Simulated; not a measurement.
Consider WS2/WSe2 (heterobilayer).

The cell holds 6 atoms: 2 W, 2 S and 2 Se. Its edges and angles: a = 3.217 Å, b = 3.217 Å, c = 42.200 Å, α = 90.0°, β = 90.0°, γ = 120.0°. Regions: layer 1 (WS2), 3 atoms (1 W and 2 S); layer 2 (WSe2), 3 atoms (1 W and 2 Se). Vacuum lies along c.

```xyz
6
Lattice="3.2170 0.0000 0.0000 -1.6085 2.7860 0.0000 0.0000 0.0000 42.2000" Properties=species:S:1:pos:R:3
W     0.0000    1.8573   17.9011
S     1.6085    0.9287   19.4552
S     1.6085    0.9287   16.3458
W     1.6085    0.9287   24.1441
Se    0.0000    1.8573   25.8542
Se    0.0000    1.8573   22.4350
```

The structure was relaxed with PBE-D3(BJ). At the settings of the band run the largest force is still 0.13 eV/Å. The runs that relaxed it are not among those shown. Spin-orbit coupling is left out unless a run names it. PAW set soft_1, made with PBE.

Gaps computed with an electronic-structure code without a self-energy: PBE 0.98 eV, PBE+SOC 0.74 eV and HSE06 1.39 eV.

**Question.** What gap should G0W0 on PBE give (9×9×1 mesh, 733 empty bands, screening to 90 eV, default PAW files)?

About 1.65 eV: on its mesh the run moves the gap from 0.98 eV by +0.67 eV. Among the scalar-relativistic levels given, HSE06 is nearest (−0.26 eV). Spin-orbit coupling is not in that value; its −0.24 eV at the PBE level would bring it to about 1.40 eV. Bands and cutoff are finite, so the gap is not at the basis limit. The miss can reach some tenths of an eV and take either sign; the mesh is an error of its own. The mesh in the plane is coarse for a sheet; gap and any exciton binding can still move on denser ones. The many-body steps are scalar-relativistic: spin-orbit coupling is not in them.

Measured cost of this study's runs, whether or not they are used above (WSeS, 6 atoms, k-mesh 9×9×1, cutoff 420 eV), all on 1 × NVIDIA H100 80GB HBM3 (shared by up to 6 runs) with 3 threads of AMD EPYC 7R13 (Zen 3), shared host:

| run | level | empty bands | screening cutoff | frequencies | wall time |
| --- | --- | --- | --- | --- | --- |
| SCF and bands | PBE | – | – | – | 16 s |
| G0W0 | PBE | 733 | 90 eV | contour deformation | 2.3 min |
| SCF and bands | HSE06 | – | – | – | 87 s |
| SCF and bands | PBE, spin-orbit | – | – | – | 22 s |

[Paths, hosts, dates, memory and timing lines, banners, echoed tables and standing remarks are left out of the program output.]

[Logs are printed without paths, hosts, clocks, repeated set-up lines and the standing remarks that a program may print on its own settings, such as how far it seeks lower states.]

[Runs of the session that timed out or met a known fault of the program may be left out.]

[Cells called generated may have been cut or substituted from an entry of the Crystallography Open Database or the Materials Project.]

[Hosts, paths, dates, database ids (printed as entryN), source tags and the programs' standing remarks are cut or masked in the printed files.]
